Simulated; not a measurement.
# Calculated records

```
! title: Silicene monolayer in a perpendicular field
! method: plane-wave DFT, r2SCAN-D4, built-in PAW (and 9 further levels or steps)
! program: unnamed code
! settings of one run: cutoff 500 eV, 12×12×1 k-mesh, smearing width 0.05 eV, 1 layers, stack silicene monolayer
! cost: 17 runs, 8.6 min in all on 2 threads of Arm Neoverse N1, shared host (the runs of this entry)
! notes: The program’s warnings: xc potential rough in thin density. There is no gap over 0.03 eV, with or without the field.
! gap without field: none
! work function, upper face: 4.68 eV
! equivalent conductor thickness, atoms held: 3.24 Å
! equivalent conductor thickness, LDA: 3.26 Å
! equivalent conductor thickness, PBE: 3.25 Å
! equivalent conductor thickness, r2SCAN: 3.25 Å
! equivalent conductor thickness, HSE06: 3.30 Å
CELL_PARAMETERS angstrom
3.85297 0.00000 0.00000
-1.92649 3.33677 0.00000
0.00000 0.00000 18.37701
ATOMIC_POSITIONS crystal
Si 0.66667 0.33333 0.48974
Si 0.33333 0.66667 0.51026
```

[Logs are printed without paths, hosts, clocks, repeated set-up lines and the standing remarks that a program may print on its own settings, such as how far it seeks lower states.]

[Hosts, paths, dates, database ids (printed as entryN), source tags and the programs' standing remarks are cut or masked in the printed files.]

[Maps of the electrostatic potential energy from the program leave out the sawtooth potential of an applied field or a dipole correction, so their vacuum need not be flat; planar profiles and work functions include it.]
